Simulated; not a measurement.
# Sn on Zr(0001), ontop start, 2x2 cell: photoemission fingerprints, part 4 of 4

Aim: how the adsorbate changes the work function, the valence spectrum and the core levels in Sn on Zr(0001), ontop start, 2x2 cell. Spin–orbit coupling is left out of the bands throughout.

DFT, PBE, plane-wave PAW, default files, scalar-relativistic.

So far, work function, upper face (eV): step 2 (the clean face) 4.16; step 3 (relaxation) 4.58; step 4 (layer-resolved bands, DOS and potential) 4.58.

**5. Z+1 stand-in on atom 2**

System of this step: Zr15NbSn. The cell holds 17 atoms: 1 Sn, 1 Nb and 15 Zr. Cell: a = 6.460 Å, b = 6.460 Å, c = 25.305 Å, α = 90.0°, β = 90.0°, γ = 60.0°. It derives from Zr. Regions: ad, 1 atom (1 Sn); L1, 4 atoms (1 Nb and 3 Zr); L2, 4 atoms (4 Zr); L3, 4 atoms (4 Zr); rest, 4 atoms (4 Zr). Vacuum lies along c.

An atom with a screened core hole acts much like the next element, so total energies with that element on different sites give core-level shifts.

File input.yaml:

```yaml
crystal:
  lattice:
    - [6.46, 0.0, 0.0]
    - [3.23, 5.5945241084, 0.0]
    - [0.0, 0.0, 25.305]
  atoms:
    - { symbol: Sn, position: [0.3300328715, -0.1648945932, 0.6931355644] }
    - { symbol: Nb, position: [0.0090396434, -0.0042176514, 0.5996376517] }
    - { symbol: Zr, position: [0.4917065458, -0.004250038, 0.5998125966] }
    - { symbol: Zr, position: [-0.0026389413, 0.5016527623, 0.6084423502] }
    - { symbol: Zr, position: [0.4916102371, 0.5131595436, 0.59989732] }
    - { symbol: Zr, position: [0.8343735509, 0.3382722407, 0.5046022977] }
    - { symbol: Zr, position: [0.3239716074, 0.3382688482, 0.504614342] }
    - { symbol: Zr, position: [0.8342406019, 0.8277703031, 0.5045958288] }
    - { symbol: Zr, position: [0.331458841, 0.8344346429, 0.4987457889] }
    - { symbol: Zr, position: [0.0, 0.0, 0.398537838] }
    - { symbol: Zr, position: [0.5, 0.0, 0.398537838] }
    - { symbol: Zr, position: [0.0, 0.5, 0.398537838] }
    - { symbol: Zr, position: [0.5, 0.5, 0.398537838] }
    - { symbol: Zr, position: [0.833333333, 0.333333333, 0.296384114] }
    - { symbol: Zr, position: [0.333333333, 0.333333333, 0.296384114] }
    - { symbol: Zr, position: [0.833333333, 0.833333333, 0.296384114] }
    - { symbol: Zr, position: [0.333333333, 0.833333333, 0.296384114] }
kpoints:
  mp_grid: { grid: [6, 6, 1] }
scf:
  occupations: { method: fermi_dirac, width: 0.05 }
  n_extra_bands: 16
hamiltonian:
  xc: pbe
  pseudopotentials: { kind: paw }
output:
  forces: true
  write_potential: true
  volumetric_format: []
efield:
  axis: 3
  dipole_correction: true
```

Launch:

```
dft run input.yaml --threads 8 --pin off --max-ram 20480MiB --backend cpu --events-out ev --progress --plain --runs-dir out
```

Numbers of over 12 decimals in the logs are rounded to 6 here.

The program printed:

```text
[...]
Crystal: 17 atoms, lattice volume = 914.539 Å³
Basis set: ecut = 420 eV, 17941 PW (Γ), exchange–correlation on 90×90×360 points (8 copies of the dense FFT grid, shifted against one another)
Bands: 120, of which v1, the nominal top of the filled ones, is band 104 counted from 1 (103 counted from 0)
Symmetry: 1 space group operations
[...]
k-points: 20 of 36 (time reversal used)
[...]
SCF iter   1: F=—  HF=-73327.212020 eV  |F-HF|=—  |Δ(HF+E_count)|=         —  Δρ=7.83e-3  dr2=2.17e1  ethr=1.77e-3  p=-0.177 e·Å  D=-3.50e-2 V/Å  ΔV_dip=0.89 eV  dr2_dipole=1.16e1  V_vac-E_F(+/−)=4.91/4.03 eV  ⟨swp⟩=8.7  Hψ=11007  notcnv=0
[...]
SCF iter   9: F=-73326.852239 eV  HF=-73326.852239 eV  |F-HF|=2.05e-9  |Δ(HF+E_count)|=   3.77e-8  Δρ=7.43e-7  dr2=1.33e-8  ethr=4.83e-11  p=-0.062 e·Å  D=-1.22e-2 V/Å  ΔV_dip=0.31 eV  dr2_dipole=1.32e-11  V_vac-E_F(+/−)=4.49/4.18 eV  ⟨swp⟩=17.8  Hψ=19088  notcnv=0
[...]
SCF 1 converged in 9 iterations: F = -73326.852239 eV  dr2 = 1.33e-8
[...]
SCF converged after 9 iterations
Free energy (F): -73326.852239 eV
[...]
Internal energy: -73326.657729 eV  (E = F + TS)
E sigma→0 (E₀):  -73326.754984 eV
Entropy (-TS):   -0.194510 eV (-11.442 meV/atom)
Fermi energy:    3.655040 eV
Dipole field:    D = -0.012229 V/Å  (p = -0.061804 e·Å, saw-weighted, corrected)
Work function:   Φ+ = 4.4872 eV   Φ− = 4.1776 eV
[...]
--- Forces (eV/Å), atoms counted from 1 ---
  atom   1  Sn    -0.28908683     0.17287417    -0.27254234
  atom   2  Nb     0.33697761    -0.19694009    -0.49395949
  atom   3  Zr    -0.02635303     0.16012229     0.06119263
  atom   4  Zr     0.07275396    -0.04204352     0.04663353
  atom   5  Zr    -0.14846370    -0.06469944     0.04483180
  atom   6  Zr     0.02323181    -0.31048418     0.20407108
  atom   7  Zr    -0.00695929     0.00380279    -0.05212141
  atom   8  Zr     0.28580576     0.13292966     0.19851548
  atom   9  Zr    -0.21839287     0.12468925     0.16703588
  atom  10  Zr    -0.09156481     0.05261235    -0.56083503
  atom  11  Zr     0.08441034     0.07108684    -0.59283090
  atom  12  Zr    -0.00087436     0.00103462    -0.12831748
  atom  13  Zr    -0.01739265    -0.10826697    -0.59079878
  atom  14  Zr    -0.00922055     0.00712611     0.48523919
  atom  15  Zr     0.00521035    -0.00296945     0.51253217
  atom  16  Zr    -0.01052047     0.00487001     0.48532362
  atom  17  Zr     0.01042673    -0.00573723     0.48609263
  max |Σ_I F_I| component: 6.26e-5 eV/Å
--- Band table (eV; the first three rows and the last of 20) ---
  k-point 0: bands = [... 100 lower, 3.9728, 3.9757, 4.1511, 4.2008, 4.2901, 4.3040, 4.3723, 4.4327, ... 12 higher]
  k-point 1: bands = [... 100 lower, 3.8836, 3.9022, 3.9356, 4.0123, 4.0527, 4.1853, 4.2519, 4.2729, ... 12 higher]
  k-point 2: bands = [... 100 lower, 3.5235, 3.5885, 3.6084, 3.7079, 3.7789, 3.8258, 3.8984, 3.9485, ... 12 higher]
  k-point 19: bands = [... 100 lower, 3.2698, 3.3263, 3.3913, 3.4540, 3.5527, 3.6001, 3.6824, 3.7515, ... 12 higher]
```

It took 54 s on 8 threads of Arm Neoverse V1, shared host; peak memory 4.7 GiB; 7.2 min of CPU time.

Numbers from this step:

```
free energy             : -73326.8522 eV
energy at zero smearing : -73326.7550 eV
smearing term TS        : 0.1945 eV
Fermi energy            : 3.655 eV
```

**6. Z+1 stand-in on atom 4**

System of this step: Zr15NbSn. The cell holds 17 atoms: 1 Sn, 15 Zr and 1 Nb. Its edges and angles: a = 6.460 Å, b = 6.460 Å, c = 25.305 Å, α = 90.0°, β = 90.0°, γ = 60.0°. It derives from Zr. Regions: ad, 1 atom (1 Sn); L1, 4 atoms (3 Zr and 1 Nb); L2, 4 atoms (4 Zr); L3, 4 atoms (4 Zr); rest, 4 atoms (4 Zr). Vacuum lies along c.

The same swap on atom 4.

Edit input.yaml of step 5 so:

```diff
@@ -7,5 +7,5 @@
     - { symbol: Sn, position: [0.3300328715, -0.1648945932, 0.6931355644] }
-    - { symbol: Nb, position: [0.0090396434, -0.0042176514, 0.5996376517] }
+    - { symbol: Zr, position: [0.0090396434, -0.0042176514, 0.5996376517] }
     - { symbol: Zr, position: [0.4917065458, -0.004250038, 0.5998125966] }
-    - { symbol: Zr, position: [-0.0026389413, 0.5016527623, 0.6084423502] }
+    - { symbol: Nb, position: [-0.0026389413, 0.5016527623, 0.6084423502] }
     - { symbol: Zr, position: [0.4916102371, 0.5131595436, 0.59989732] }
```

The program printed:

```text
[...]
Crystal: 17 atoms, lattice volume = 914.539 Å³
Basis set: ecut = 420 eV, 17941 PW (Γ), exchange–correlation on 90×90×360 points (8 copies of the dense FFT grid, shifted against one another)
Bands: 120, of which v1, the nominal top of the filled ones, is band 104 counted from 1 (103 counted from 0)
Symmetry: 1 space group operations
[...]
k-point 0: bands = [... 100 lower, 3.9243, 3.9292, 4.0806, 4.1723, 4.2536, 4.2586, 4.3510, 4.3672, ... 12 higher]
  k-point 1: bands = [... 100 lower, 3.8295, 3.8492, 3.9113, 3.9354, 4.0380, 4.1322, 4.2071, 4.2349, ... 12 higher]
  k-point 2: bands = [... 100 lower, 3.4659, 3.5376, 3.5787, 3.6893, 3.7401, 3.7736, 3.8832, 3.9143, ... 12 higher]
  k-point 19: bands = [... 100 lower, 3.2141, 3.2733, 3.3318, 3.4569, 3.5182, 3.6292, 3.6602, 3.6639, ... 12 higher]
[key lines of the parts left out:]
SCF converged after 9 iterations
Free energy (F): -73326.430823 eV
Fermi energy:    3.617724 eV
Dipole field:    D = -0.015308 V/Å  (p = -0.077367 e·Å, saw-weighted, corrected)
Work function:   Φ+ = 4.5745 eV   Φ− = 4.1870 eV
```

Wall time 61 s (8 threads); peak memory 4.8 GiB; 8 min of CPU time.

Numbers from this step:

| Quantity | Value |
| --- | --- |
| free energy | -73326.4308 eV |
| energy at zero smearing | -73326.3312 eV |
| smearing term TS | 0.1993 eV |
| Fermi energy | 3.618 eV |

**7. Z+1 stand-in on atom 10**

System of this step: Zr15NbSn. The cell holds 17 atoms: 1 Sn, 15 Zr and 1 Nb. Cell: a = 6.460 Å, b = 6.460 Å, c = 25.305 Å, α = 90.0°, β = 90.0°, γ = 60.0°. It derives from Zr. Regions: ad, 1 atom (1 Sn); L1, 4 atoms (4 Zr); L2, 4 atoms (4 Zr); L3, 4 atoms (1 Nb and 3 Zr); rest, 4 atoms (4 Zr). Vacuum lies along c.

The same swap on atom 10.

Edit input.yaml of step 6 so:

```diff
@@ -9,3 +9,3 @@
     - { symbol: Zr, position: [0.4917065458, -0.004250038, 0.5998125966] }
-    - { symbol: Nb, position: [-0.0026389413, 0.5016527623, 0.6084423502] }
+    - { symbol: Zr, position: [-0.0026389413, 0.5016527623, 0.6084423502] }
     - { symbol: Zr, position: [0.4916102371, 0.5131595436, 0.59989732] }
@@ -15,3 +15,3 @@
     - { symbol: Zr, position: [0.331458841, 0.8344346429, 0.4987457889] }
-    - { symbol: Zr, position: [0.0, 0.0, 0.398537838] }
+    - { symbol: Nb, position: [0.0, 0.0, 0.398537838] }
     - { symbol: Zr, position: [0.5, 0.0, 0.398537838] }
```

The program printed:

```text
[...]
Crystal: 17 atoms, lattice volume = 914.539 Å³
Basis set: ecut = 420 eV, 17941 PW (Γ), exchange–correlation on 90×90×360 points (8 copies of the dense FFT grid, shifted against one another)
Bands: 120, of which v1, the nominal top of the filled ones, is band 104 counted from 1 (103 counted from 0)
Symmetry: 1 space group operations
[...]
k-point 0: bands = [... 100 lower, 3.9282, 3.9485, 4.1061, 4.1728, 4.3275, 4.3395, 4.3755, 4.3799, ... 12 higher]
  k-point 1: bands = [... 100 lower, 3.8419, 3.8591, 3.9047, 3.9884, 4.0792, 4.1762, 4.2214, 4.2464, ... 12 higher]
  k-point 2: bands = [... 100 lower, 3.5105, 3.5462, 3.5708, 3.6921, 3.7536, 3.8120, 3.9101, 3.9596, ... 12 higher]
  k-point 19: bands = [... 100 lower, 3.2493, 3.2905, 3.3686, 3.4568, 3.5291, 3.6377, 3.6897, 3.7327, ... 12 higher]
[key lines of the parts left out:]
SCF converged after 8 iterations
Free energy (F): -73326.942960 eV
Fermi energy:    3.642096 eV
Dipole field:    D = -0.016650 V/Å  (p = -0.084150 e·Å, saw-weighted, corrected)
Work function:   Φ+ = 4.5644 eV   Φ− = 4.1429 eV
```

Elapsed: 52 s, on 8 threads; peak memory 4.8 GiB; 6.9 min of CPU time.

This step gave:

```
free energy             : -73326.9430 eV
energy at zero smearing : -73326.8513 eV
smearing term TS        : 0.1833 eV
Fermi energy            : 3.642 eV
```

**8. Shifts from the Z+1 runs**

An atom with a screened core hole acts like the next element, so the difference of two such total energies is the shift between the two sites; positive is more bound. Shifts count from the last listed atom of each element.

| atom | region | replaced by | shell meant | free energy (eV) | shift (eV) |
| --- | --- | --- | --- | --- | --- |
| Zr2 | layer 1 | Nb | 3d | -73326.852 | +0.09 |
| Zr4 | layer 1 | Nb | 3d | -73326.431 | +0.51 |
| Zr10 | layer 3 | Nb | 3d | -73326.943 | +0.00 |

The stand-in's nearest image is 6.5 Å away. The method gives no absolute levels and the same shift for every shell of an atom.

**9. Another try**

In this try the input is made faulty on purpose, to show what that does.

This step: DFT, PBE, plane-wave PAW, default files, scalar-relativistic; changed: crystal.lattice = [[12.20763061, 0.0, 0.0], [6.1038153, 10.57211822, 0.0], [0.0, 0.0, 47.81951896]], scf.max_iter = 60.

System of this step: Zr16Sn. The cell holds 17 atoms: 1 Sn and 16 Zr. Its edges and angles: a = 12.208 Å, b = 12.208 Å, c = 47.820 Å, α = 90.0°, β = 90.0°, γ = 60.0°. It derives from Zr. How the cell was made: adsorbate; added: Sn; site: ontop; coverage 0.25 monolayer; cell: 2x2; on one face. Regions: ad, 1 atom (1 Sn); L1, 4 atoms (4 Zr); L2, 4 atoms (4 Zr); L3, 4 atoms (4 Zr); rest, 4 atoms (4 Zr). Vacuum lies along c.

Edit input.yaml of step 7 so:

```diff
@@ -2,5 +2,5 @@
   lattice:
-    - [6.46, 0.0, 0.0]
-    - [3.23, 5.5945241084, 0.0]
-    - [0.0, 0.0, 25.305]
+    - [12.20763061, 0.0, 0.0]
+    - [6.1038153, 10.57211822, 0.0]
+    - [0.0, 0.0, 47.81951896]
   atoms:
@@ -15,3 +15,3 @@
     - { symbol: Zr, position: [0.331458841, 0.8344346429, 0.4987457889] }
-    - { symbol: Nb, position: [0.0, 0.0, 0.398537838] }
+    - { symbol: Zr, position: [0.0, 0.0, 0.398537838] }
     - { symbol: Zr, position: [0.5, 0.0, 0.398537838] }
@@ -27,3 +27,4 @@
   occupations: { method: fermi_dirac, width: 0.05 }
-  n_extra_bands: 16
+  n_extra_bands: 25
+  max_iter: 60
 hamiltonian:
@@ -35,2 +36,13 @@
   volumetric_format: []
+  dos:
+    projected:
+      site_lists:
+        adsorbate: [0]
+        layer_1: [1, 2, 3, 4]
+        layer_2: [5, 6, 7, 8]
+        layer_3: [9, 10, 11, 12]
+        other_layers: [13, 14, 15, 16]
+    de: 0.05
+    e_range: [-30, 12]
+    method: { smearing: { sigma: 0.15, scheme: gaussian } }
 efield:
```

The program printed:

```text
scf.n_extra_bands = 25 over 103 filled bands (N_el = 206.0): the run solves 128 bands
Engine: dft, aarch64-unknown-linux-gnu
Pseudopotentials: kind: paw
Pseudopotential: Sn, paw, valence charge 14, recommended cutoff 420 eV (normal), Sn.paw
Pseudopotential: Zr, paw, valence charge 12, recommended cutoff 420 eV (normal), Zr.paw
Functional definition: PBE
  parameter kappa = 0.804
  parameter beta = 0.066725
  exchange = pbe_x(kappa = kappa, mu = beta*pi^2/3)
  correlation = pbe_c(beta = beta)
Crystal: 17 atoms, lattice volume = 6171.612 Å³
Basis set: ecut = 420 eV, 120825 PW (Γ), exchange–correlation on 180×180×640 points (8 copies of the dense FFT grid, shifted against one another)
Bands: 128, of which v1, the nominal top of the filled ones, is band 103 counted from 1 (102 counted from 0)
Symmetry: 1 space group operations
Space group: P1 (ITA 1), of the structure as read, at distance tolerance 1.8e-4 Å
k-points: 20 of 36 (time reversal used)
Non-local potential: Sn, projectors of the file, l = 0: 2, l = 1: 2, l = 2: 2, l = 3: 2
Non-local potential: Zr, projectors of the file, l = 0: 3, l = 1: 2, l = 2: 2, l = 3: 2
PAW form: soft (Blöchl's): semilocal exchange-correlation on the pseudo side does not see the compensation charge
PAW one-centre angular grid: Sn, 590 points (default); XC on 64 Gauss nodes
PAW one-centre angular grid: Zr, 590 points (default); XC on 64 Gauss nodes
Initial density: superposition of atomic densities (neutral atoms: chi_scale 0, normalization atom), corrected by the library's trained network
Initial wavefunctions: pseudopotential atomic-orbital guess
Functional: x = pbe(κ = 0.804, μ = 0.219515), c = pbe(β = 0.066725)
SCF iter   1: F=—  HF=-72853.770138 eV  |F-HF|=—  |Δ(HF+E_count)|=         —  Δρ=3.28e-3  dr2=5.93e0  ethr=1.77e-3  p=-0.006 e·Å  D=-1.88e-4 V/Å  ΔV_dip=0.01 eV  dr2_dipole=1.68e-1  V_vac-E_F(+/−)=3.74/3.73 eV  ⟨swp⟩=4.1  Hψ=8707  notcnv=0
efield: sawtooth ramp at fractional position 0.9448 (placed from the atoms, in the widest stretch of the axis that holds none; the zero of the levels goes with the place), width 0.1000; the density the first Hamiltonian is built on has a dipole p = -0.006 e·Å; the dipole correction subtracts the counter field D = -1.88e-4 V/Å, which shifts the + side's vacuum level by +0.01 eV against the − side's; the planar-averaged density in the ramp window peaks in size at 1.3e-8 e/Å³
preconditioner: auto → LDOS  [metal: Δε(μ)=0.000 eV  Ē_g=0.529 eV  σ=0.050 eV  W_gap=0.00  n_scr=340 (ndim 8)  ℏωp=3.8 eV  f_vac=0.579  D(μ)=325.32/eV (n_scr^D=3034)  β→1.0]
SCF iter   2: F=—  HF=-72853.780829 eV  |F-HF|=—  |Δ(HF+E_count)|=   1.07e-2  Δρ=2.75e-3  dr2=1.28e0  ethr=1.77e-3  p=-0.055 e·Å  D=-1.62e-3 V/Å  ΔV_dip=0.08 eV  dr2_dipole=5.51e-2  V_vac-E_F(+/−)=3.75/3.67 eV  ⟨swp⟩=1.0  Hψ=2960  notcnv=0
SCF iter   3: F=—  HF=-72853.851181 eV  |F-HF|=—  |Δ(HF+E_count)|=   7.04e-2  Δρ=3.87e-3  dr2=2.52e0  ethr=6.19e-4  p=-0.055 e·Å  D=-1.60e-3 V/Å  ΔV_dip=0.08 eV  dr2_dipole=3.55e-2  V_vac-E_F(+/−)=3.75/3.68 eV  ⟨swp⟩=4.0  Hψ=3631  notcnv=0
SCF iter   4: F=—  HF=-72853.759757 eV  |F-HF|=—  |Δ(HF+E_count)|=   9.14e-2  Δρ=1.30e-3  dr2=4.13e-1  ethr=6.19e-4  p=-0.057 e·Å  D=-1.68e-3 V/Å  ΔV_dip=0.08 eV  dr2_dipole=1.12e-2  V_vac-E_F(+/−)=3.75/3.67 eV  ⟨swp⟩=1.2  Hψ=2744  notcnv=0
SCF iter   5: F=—  HF=-72853.801144 eV  |F-HF|=—  |Δ(HF+E_count)|=   4.14e-2  Δρ=2.25e-3  dr2=9.18e-1  ethr=2.00e-4  p=-0.041 e·Å  D=-1.21e-3 V/Å  ΔV_dip=0.06 eV  dr2_dipole=5.75e-2  V_vac-E_F(+/−)=3.73/3.68 eV  ⟨swp⟩=4.2  Hψ=3203  notcnv=0  recentre
SCF iter   6: F=—  HF=-72853.771663 eV  |F-HF|=—  |Δ(HF+E_count)|=   2.95e-2  Δρ=1.06e-3  dr2=4.00e-1  ethr=2.00e-4  p=-0.046 e·Å  D=-1.35e-3 V/Å  ΔV_dip=0.06 eV  dr2_dipole=2.33e-2  V_vac-E_F(+/−)=3.74/3.67 eV  ⟨swp⟩=1.4  Hψ=2858  notcnv=0
SCF iter   7: F=—  HF=-72853.770603 eV  |F-HF|=—  |Δ(HF+E_count)|=   1.06e-3  Δρ=7.88e-4  dr2=3.51e-1  ethr=1.94e-4  p=-0.034 e·Å  D=-9.92e-4 V/Å  ΔV_dip=0.05 eV  dr2_dipole=1.04e-1  V_vac-E_F(+/−)=3.74/3.69 eV  ⟨swp⟩=2.6  Hψ=2598  notcnv=0
SCF iter   8: F=—  HF=-72853.779286 eV  |F-HF|=—  |Δ(HF+E_count)|=   8.68e-3  Δρ=9.76e-4  dr2=1.95e-1  ethr=1.70e-4  p=-0.026 e·Å  D=-7.62e-4 V/Å  ΔV_dip=0.04 eV  dr2_dipole=3.89e-2  V_vac-E_F(+/−)=3.73/3.70 eV  ⟨swp⟩=1.0  Hψ=2560  notcnv=0
SCF iter   9: F=—  HF=-72853.776303 eV  |F-HF|=—  |Δ(HF+E_count)|=   2.98e-3  Δρ=4.46e-4  dr2=3.49e-2  ethr=9.46e-5  p=-0.016 e·Å  D=-4.69e-4 V/Å  ΔV_dip=0.02 eV  dr2_dipole=1.04e-3  V_vac-E_F(+/−)=3.74/3.72 eV  ⟨swp⟩=1.1  Hψ=2582  notcnv=0
SCF iter  10: F=—  HF=-72853.794065 eV  |F-HF|=—  |Δ(HF+E_count)|=   1.78e-2  Δρ=8.29e-4  dr2=1.37e-1  ethr=1.69e-5  p=-0.015 e·Å  D=-4.34e-4 V/Å  ΔV_dip=0.02 eV  dr2_dipole=4.35e-4  V_vac-E_F(+/−)=3.74/3.72 eV  ⟨swp⟩=5.5  Hψ=6300  notcnv=0  recentre
[...]
SCF iter  18: F=—  HF=-72853.817001 eV  |F-HF|=—  |Δ(HF+E_count)|=   1.14e-2  Δρ=6.93e-4  dr2=2.57e-1  ethr=4.58e-6  p=0.018 e·Å  D=5.42e-4 V/Å  ΔV_dip=-0.03 eV  dr2_dipole=1.29e-2  V_vac-E_F(+/−)=3.75/3.78 eV  ⟨swp⟩=12.5  Hψ=12291  notcnv=0  recentre
SCF iter  19: F=—  HF=-72853.813505 eV  |F-HF|=—  |Δ(HF+E_count)|=   3.50e-3  Δρ=7.28e-4  dr2=1.61e-1  ethr=4.58e-6  p=0.012 e·Å  D=3.61e-4 V/Å  ΔV_dip=-0.02 eV  dr2_dipole=9.72e-3  V_vac-E_F(+/−)=3.75/3.77 eV  ⟨swp⟩=2.0  Hψ=3122  notcnv=0
[...]
SCF iter  24: F=—  HF=-72853.819544 eV  |F-HF|=—  |Δ(HF+E_count)|=   9.64e-4  Δρ=2.61e-4  dr2=7.65e-3  ethr=4.58e-6  p=0.014 e·Å  D=4.14e-4 V/Å  ΔV_dip=-0.02 eV  dr2_dipole=1.31e-5  V_vac-E_F(+/−)=3.75/3.77 eV  ⟨swp⟩=2.2  Hψ=3050  notcnv=0
SCF iter  25: F=—  HF=-72853.820752 eV  |F-HF|=—  |Δ(HF+E_count)|=   1.21e-3  Δρ=2.38e-4  dr2=9.03e-3  ethr=3.71e-6  p=0.012 e·Å  D=3.43e-4 V/Å  ΔV_dip=-0.02 eV  dr2_dipole=1.93e-4  V_vac-E_F(+/−)=3.75/3.77 eV  ⟨swp⟩=3.6  Hψ=3472  notcnv=0
SCF iter  26: F=—  HF=-72853.820715 eV  |F-HF|=—  |Δ(HF+E_count)|=   3.69e-5  Δρ=1.72e-4  dr2=5.11e-3  ethr=3.71e-6  p=0.005 e·Å  D=1.33e-4 V/Å  ΔV_dip=-0.01 eV  dr2_dipole=1.22e-4  V_vac-E_F(+/−)=3.75/3.75 eV  ⟨swp⟩=1.2  Hψ=2705  notcnv=0
SCF iter  27: F=—  HF=-72853.820708 eV  |F-HF|=—  |Δ(HF+E_count)|=   7.01e-6  Δρ=8.94e-5  dr2=2.18e-3  ethr=2.48e-6  p=0.002 e·Å  D=5.34e-5 V/Å  ΔV_dip=-0.00 eV  dr2_dipole=1.05e-4  V_vac-E_F(+/−)=3.75/3.75 eV  ⟨swp⟩=2.0  Hψ=2580  notcnv=0
```

Elapsed: 10 min, on 8 threads; peak memory 14 GiB.

Residual by cycle:

cycle, log10 residual and a bar from the least value:
```
        1        0.8 ##############################
        3        0.4 ###########################
        6       -0.4 ####################
        8       -0.7 #################
       10       -0.9 ################
       13       -1.1 ##############
       15       -1.4 ###########
       18       -0.6 ##################
       20       -0.8 ################
       22       -1.4 ###########
       25       -2.0 #####
       27       -2.7
```

The run was cut off at its time limit.

After 27 cycles the residual stands at 0.0022.

The fault put into the input: a lattice typed in bohr (crystal.lattice).

**10. Results**

```yaml
work_function: 4.58 eV (other face 4.19 eV)
change_from_the_clean_face: +0.42 eV
zr_4d_centre_of_the_filled_part_above_minus_10_ev_from_the_plotted_curve_layer_1: -1.38 eV
zr_4d_centre_of_the_filled_part_above_minus_10_ev_from_the_plotted_curve_layer_3: -1.39 eV
zr_core_shifts_among_the_listed_atoms_from_the_last_listed_one: +0.00 to +0.51 eV
```

What this shows: The Fermi level of Sn on Zr(0001), ontop start, 2x2 cell lies 4.58 eV (other face 4.19 eV) below the vacuum, a change of +0.42 eV from the clean face. The sign fits the charge transfer: Sn is more electronegative than the metal and draws charge outwards, a dipole that raises the barrier. Only the strongest levels a point were stored, too few to count surface states. The group slid 1.8 Å sideways from its starting site. After relaxation Sn1 stands 2.31 Å above the top layer, bonded to 3 Zr atoms at 2.97 Å. The bare lower face differs from the lower face of the clean 1×1 slab by 0.01 eV, a measure of the error from mesh and slab. Core shifts by the Z+1 route: Zr +0.00 to +0.51 eV. Among the sites run, the most bound Zr 3d level is that of Zr4 (layer 1), bonded to 9 Zr; the least bound, 0.51 eV shallower, that of Zr10 (layer 3), bonded to 12 Zr. At 21.2 eV the valence spectrum has its highest listed peak within 10.8 eV at 1.0 eV (Zr 4d). At 1486.7 eV the valence spectrum has its highest listed peaks within 13 eV at 0.9 eV (Zr 4d) and 1.9 eV (Zr 4d), and the deeper Zr 4p line at 26.8 eV is higher still (without the spin–orbit splitting that a measurement shows). The shell named is the one with most of the intensity, cross sections included, not always the one with most states there. Semilocal functionals put filled localised shells such as Sn 4d too near the top of the filled states. Spin–orbit coupling is left out, which matters for the heavy atoms here. The slab's own atoms span 7.9 Å, so bulk bands appear as a few quantum-well levels, and states of the two faces can mix. The program warns of density or levels in the vacuum in some of these runs, so vacuum levels and energy differences can be a little off.

[Logs are printed without paths, hosts, clocks, repeated set-up lines and the standing remarks that a program may print on its own settings, such as how far it seeks lower states.]

[Hosts, paths, dates, database ids (printed as entryN), source tags and the programs' standing remarks are cut or masked in the printed files.]

[Maps of the electrostatic potential energy from the program leave out the sawtooth potential of an applied field or a dipole correction, so their vacuum need not be flat; work functions include it.]
